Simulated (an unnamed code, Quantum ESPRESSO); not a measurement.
# STM maps of graphene, 3×3 cell, one C replaced by B, part 4 of 5

Wanted: constant-height and constant-current maps of graphene, 3×3 cell, one C replaced by B.

Quantum ESPRESSO 7.5; plane-wave DFT, PBE, GBRV ultrasoft pseudopotentials; geometry and cross-check by the unnamed code with PAW datasets.

So far. Step 2 (Relaxation with the unnamed code): The relaxation lowers the energy by 17 meV an atom. Step 4 (Potential by pp.x): The vacuum is flat to 0.1 meV/Å, so its level is well defined. Inside the slab the curve depends on the local part of the pseudopotentials; only the vacuum level has a meaning of its own.

**8. Image for the window -0.4 to 0.4 eV**

The input, ildos2.in:

```
&inputpp
  prefix = 'nscf'
  outdir = './out'
  filplot = 'ildos2.dat'
  plot_num = 10
  emin = -3.1855
  emax = -2.3855
/
```

Launch:

```console
$ OMP_NUM_THREADS=1 mpirun -n 4 pp.x -in ildos2.in > ildos2.out
```

Numbers from this step:

| Property | Result |
| --- | --- |
| corrugation, -0.4 to 0.4 eV, current set at 2.5 Å | 1.306 Å |
| corrugation, -0.4 to 0.4 eV, current set at 3.5 Å | 1.344 Å |
| decay constant κ of the states from -0.4 to 0.4 eV (the density falls as exp(−2κz)) | 1.630 Å⁻¹ |

Window -0.4 to 0.4 eV. The planar mean of the window's density by height over the top atom:

| height over the top atom (Å) | planar mean of the window's density (e/Å³) |
| --- | --- |
| 1.50 | 0.00264 |
| 1.70 | 0.00139 |
| 1.90 | 7.3e-4 |
| 2.10 | 3.8e-4 |
| 2.30 | 1.9e-4 |
| 2.50 | 1.0e-4 |
| 2.70 | 5.2e-5 |
| 2.90 | 2.7e-5 |
| 3.10 | 1.4e-5 |
| 3.30 | 7.2e-6 |
| 3.50 | 3.7e-6 |
| 3.70 | 1.9e-6 |
| 3.90 | 1.0e-6 |
| 4.10 | 5.9e-7 |
| 4.30 | 3.7e-7 |
| 4.50 | 2.1e-7 |
| 4.70 | 9.1e-8 |
| 4.90 | 1.3e-8 |

Tip height over the top atom over a1 and a2. Window -0.4 to 0.4 eV about the Fermi level; constant current, set by the mean density at 2.5 Å.

Ten even steps from '_' (1.83 Å) to '@' (3.10 Å), each cell a mean:
```
==**##%%%%%%%%%%####++--....--==++++++++++==--::--====++++++++====::__..
==**############**++--..::--==++******++++==----====++******++==--::..::
++****####****++==--::--==++++******++++==------==++********++==--::::--
==++++++++++==--------==++++++**++++==----::--====++++**++++++==------==
==========--------======++++++++====--::::::----==++++++++======--------
::::::::----------============--------::::::------============--------::
____..::::--------------::::------========----::::::--------------::::..
__..::::------------::::::--====++++++++====--::::::::------------::..__
..::----======----------====++++******++++==------------====------::....
::----======--------====++++++******++++++====--------======------::::::
------====--------======++++++++++++++++======--------==----------------
--------------------====================--------------------------------
::::::::::------------::::::::::--------------::::::::::::::--------::::
____..::------------::....__..::------------::..____....::--------::::..
__..::--====++++++++++======++++++++++====--::______..::--------::::..__
..--==++++****##################****++++==--::....::::------------::....
--==++**####%%%%%%%%%%%%%%%%%%####****++==--::::::----======------::::::
==++**##%%%%%%@@@@@@@@@@@@%%%%####**++==------------========------------
==**####%%@@@@@@@@@@@@@@@@%%%%##**++==--------------------------------==
++**##%%@@@@@@@@@@@@@@@@%%##**++==--------====--------------==----------
==**##%%@@@@@@@@@@@@@@%%##**==::::----========--::::::--========----::::
==**##%%%%@@@@@@@@%%##**++::..::--====++++==----::::--====++++==--::....
```
Columns: a1 from 0 to 0.972; rows upwards: a2 from 0 to 0.972.

**9. The same in the unnamed code**

As a check, the same structure is run in the unnamed code.

Level of this step: plane-wave DFT, PBE, unnamed-code PAW (unnamed code).

The input, input.yaml:

```yaml
crystal:
  lattice:
    - [7.401, 0.0, 0.0]
    - [-3.7005, 6.4094540134, 0.0]
    - [0.0, 0.0, 15.0]
  atoms:
    - { symbol: B, position: [0.2222222222, 0.1111111111, 0.5], spin: 1.0 }
    - { symbol: C, position: [0.220878583, 0.4453645587, 0.5] }
    - { symbol: C, position: [0.220878583, 0.7755140243, 0.5] }
    - { symbol: C, position: [0.5578193091, 0.1124547503, 0.5] }
    - { symbol: C, position: [0.5578193091, 0.4453645587, 0.5] }
    - { symbol: C, position: [0.5555555556, 0.7777777778, 0.5] }
    - { symbol: C, position: [0.8879687746, 0.1124547503, 0.5] }
    - { symbol: C, position: [0.8888888889, 0.4444444444, 0.5] }
    - { symbol: C, position: [0.8879687746, 0.7755140243, 0.5] }
    - { symbol: C, position: [0.1067667071, 0.2265666263, 0.5] }
    - { symbol: C, position: [0.1111415612, 0.5555707806, 0.5] }
    - { symbol: C, position: [0.1067667071, 0.8802000808, 0.5] }
    - { symbol: C, position: [0.4531332525, 0.2265666263, 0.5] }
    - { symbol: C, position: [0.4442967047, 0.5552600761, 0.5] }
    - { symbol: C, position: [0.4442967047, 0.8890366286, 0.5] }
    - { symbol: C, position: [0.7777625527, 0.2221917722, 0.5] }
    - { symbol: C, position: [0.7777625527, 0.5555707806, 0.5] }
    - { symbol: C, position: [0.7780732572, 0.8890366286, 0.5] }
magnetization:
  spin_polarized: true
kpoints:
  mp_grid: { grid: [7, 7, 1] }
hamiltonian:
  xc: pbe
scf:
  occupations: { method: fermi_dirac, width: 0.05 }
  convergence: { dr2_threshold: 1.0e-08 }
output:
  band_densities:
    - { e_range: [-1.0, 0.0] }
    - { e_range: [0.0, 1.0] }
    - { e_range: [-0.4, 0.4] }
  write_potential: true
  write_density: true
  volumetric_format: npy
```

Launch:

```console
$ dft run input.yaml --threads 4 --pin off --max-ram 8192MiB --backend cpu --events-out ev --progress --plain --runs-dir out
```

Numbers of over 12 decimals in the logs are rounded to 6 here.

What it wrote:

```text
[...]
Crystal: 18 atoms, lattice volume = 711.546 Å³
Basis set: ecut = 420 eV, 13875 PW (Γ)
Bands: 54, of which v1, the nominal top of the filled ones, is band 36 counted from 1 (35 counted from 0)
Symmetry: 12 space group operations
[...]
k-points: 8 of 49 (time reversal used)
[...]
Starting moments: Σ|m| = 1 μB on 1 of 18 sites
[...]
SCF iter   1: F=—  HF=-4432.324994 eV  |F-HF|=—  |Δ(HF+E_count)|=         —  Δρ=3.37e-2 (↑3.17e-2 ↓3.37e-2)  dr2=2.89e1  dr2_m=1.24e-1  M=0.123 μB ∫|m|=0.234 μB  β_m=0.30  ethr=3.10e-3  ⟨swp⟩=12.8  Hψ=6046  notcnv=0  defer=62
[...]
SCF iter  16: F=-4420.652822 eV  HF=-4420.652822 eV  |F-HF|=3.60e-10  |Δ(HF+E_count)|=   1.66e-9  Δρ=1.12e-7 (↑1.06e-7 ↓1.12e-7)  dr2=4.45e-10  dr2_m=3.58e-11  M=0.000 μB ∫|m|=0.000 μB  ethr=1.00e-12  ⟨swp⟩=8.6  Hψ=2162  notcnv=0
SCF 1 converged in 16 iterations: F = -4420.652822 eV  dr2 = 4.45e-10
[...]
WARN: The output density's exchange-correlation potential varies sharply where the density is thin. Do not read a vacuum level from v_tot or v_xc, or from such a field of the output density. On a cell that repeats whose density bears no net charge and no dipole along the vacuum's axis use v_es (v_loc + v_h of the components); under efield.dipole_correction with no amplitude use v_es + v_field, which holds any externa [...]
SCF converged after 16 iterations
Magnetization: 0.0000 μB (35.5000 up, 35.5000 down)
Absolute magnetization: 0.0000 μB (∫|ρ↑−ρ↓|, with the PAW one-centre terms)
[...]
Per-site moments (μB) at R_I (Å): [(-1.3656579729649712e-7, 0.610506), (-5.935084143010599e-7, 0.578659), (-5.935084142864651e-7, 0.578659), (-5.935084142943684e-7, 0.578659), (-5.935084143050789e-7, 0.578659), (-1.0438323038792405e-7, 0.588315), (-5.935084143114696e-7, 0.578659), (-4.7000775492248205e-7, 0.587614), (-5.935084142852152e-7, 0.578659), (8.132997703035523e-7, 0.578659), (4.463361264012152e-7, 0.581508), (8.132997702995878e-7, 0.578659), (8.132997702995929e-7, 0.578659), (3.184627664053859e-7, 0.588315), (3.1846276637696755e-7, 0.588315), (4.4633612637975445e-7, 0.581508), (4.4633612639935845e-7, 0.581508), (3.184627663968212e-7, 0.588315)]
Free energy (F): -4420.652822 eV
[...]
Internal energy: -4420.640257 eV  (E = F + TS)
E sigma→0 (E₀):  -4420.646539 eV
Entropy (-TS):   -0.012565 eV (-0.698 meV/atom)
Fermi energy:    -2.774849 eV
[...]
--- Band table (eV; the first three rows and the last of 16) ---
  k-point 0 ↑: bands = [... 32 lower, -4.0164, -4.0164, -1.7554, -1.6250, -1.6250, -0.9276, 1.4994, 2.3862, ... 14 higher]
  k-point 1 ↑: bands = [... 32 lower, -4.2190, -4.1140, -2.4785, -2.0865, -0.9214, -0.4840, 1.5721, 2.0321, ... 14 higher]
  k-point 2 ↑: bands = [... 32 lower, -4.3759, -4.3598, -3.2607, -2.7366, -0.1877, 0.1381, 0.9802, 1.7901, ... 14 higher]
  k-point 7 ↓: bands = [... 32 lower, -4.7568, -4.0218, -3.7142, -3.0172, -0.0167, 0.0878, 0.3993, 1.7709, ... 14 higher]
--- Band densities, each state counted as filled ---
  window                                       electrons  max residual (eV)  cut levels
  e_range: [-1, 0]                   1.224490 + 1.224490             3.2e-6           0
  e_range: [0, 1]                    0.489796 + 0.489796             1.6e-4           0
  e_range: [-0.4, 0.4]               1.102041 + 1.102041             2.4e-5           0
```

The job ended after 26 s (4 threads; peak memory 1.5 GiB; 94 s of CPU time).

Read from the output:

| Property | Result |
| --- | --- |
| free energy | -4420.6528 eV |
| energy at zero smearing | -4420.6465 eV |
| smearing term TS | 0.01257 eV |
| Fermi energy | -2.775 eV |
| corrugation, -1 to 0 eV, current set at 2.5 Å | 1.162 Å |
| corrugation, -1 to 0 eV, current set at 3.5 Å | 1.195 Å |
| decay constant κ of the states from -1 to 0 eV (the density falls as exp(−2κz)) | 1.599 Å⁻¹ |
| apparent barrier height (κ/0.512)², -1 to 0 eV | 9.738 eV |
| corrugation, 0 to 1 eV, current set at 2.5 Å | 1.275 Å |
| corrugation, 0 to 1 eV, current set at 3.5 Å | 1.193 Å |
| decay constant κ of the states from 0 to 1 eV (the density falls as exp(−2κz)) | 1.538 Å⁻¹ |
| apparent barrier height (κ/0.512)², 0 to 1 eV | 9.018 eV |
| corrugation, -0.4 to 0.4 eV, current set at 2.5 Å | 1.315 Å |
| corrugation, -0.4 to 0.4 eV, current set at 3.5 Å | 1.229 Å |

Tip height over the top atom over a1 and a2. Window -1 to 0 eV about the Fermi level; constant current, set by the mean density at 2.5 Å.

Ten even steps from '0' (1.89 Å) to '9' (3.04 Å):
```
4688887521355553234555421
5678775323566543245665433
5677764345666532345665434
5666554455665422355655444
5555544555554212345555444
4444444454432112344444444
3333444433222222233444433
1123443322234433222334332
0123332223455543222333320
1233332334566554323333210
2333333455666554333333222
3333344455665554433333222
3333444555555544433333333
2223444443344444332223332
1123444321234444311123322
0134554321345543200123220
1345565555566543101233210
3456777777776653212333222
4567788888876643333333333
5678899998876544333333334
5678999998876544433334444
5688999998765444433334444
5689999987544444322344444
4689999875334554322445433
4688998751245554223455431
```
Columns: a1 from 0 to 0.96; rows upwards: a2 from 0 to 0.96.

Tip height over the top atom over a1 and a2. Window -1 to 0 eV about the Fermi level; constant current, set by the mean density at 3.5 Å.

Ten even steps from '_' (2.94 Å) to '@' (4.11 Å):
```
++##%%%%%%%%##**==..::----==--::::::--====--::..--
++####%%####**==::::--======--::::----====--::..--
++**####****==::::--======--::..::--======--::::==
++******++==--::----====--::....::--======--::--==
==++++++==--------------::..____::----==--------==
======----------------::..____..::----------------
::::::::::::::::::::::..........::::::::::::::::::
......::::::::::..::::::::::::::::..::::::::::::..
__....::::::......::----------::::....::::::....__
__....::::....::::----======----::....::::....____
......::::::::::----========----::::::::::........
......::::::::------====------::::::::::..........
......::::::------------------::::::..............
......::::----::::::::::::----::::................
__....::------::::..::::--------::..____..........
__..::--======================--::______........__
..::==++++**************++++==--..____........____
::==++****##############**++==--::................
==++**####%%%%%%%%%%%%##**++==--::....::::....::::
==**##%%%%@@@@@@@@%%%%##**++==--::::::::::::::::--
++**##%%@@@@@@@@@@%%%%##++==--::::::::::::::::--==
++##%%@@@@@@@@@@@@%%##**==----::::::..::::::----==
++##%%@@@@@@@@@@%%##**==------::::....::::------==
++##%%@@@@@@@@%%##**==::::------::..::::----::::--
++##%%@@@@@@%%##**==::::--------::..::------::..--
```
Columns: a1 from 0 to 0.96; rows upwards: a2 from 0 to 0.96.

[end of part 4 of 5]

[Logs are printed without paths, hosts, clocks, repeated set-up lines and the standing remarks that a program may print on its own settings, such as how far it seeks lower states.]

[Hosts, paths, dates, database ids (printed as entryN), source tags and the programs' standing remarks are cut or masked in the printed files.]

[Maps of the electrostatic potential energy from the unnamed code leave out the sawtooth potential of an applied field or a dipole correction, so their vacuum need not be flat; planar profiles and work functions include it.]
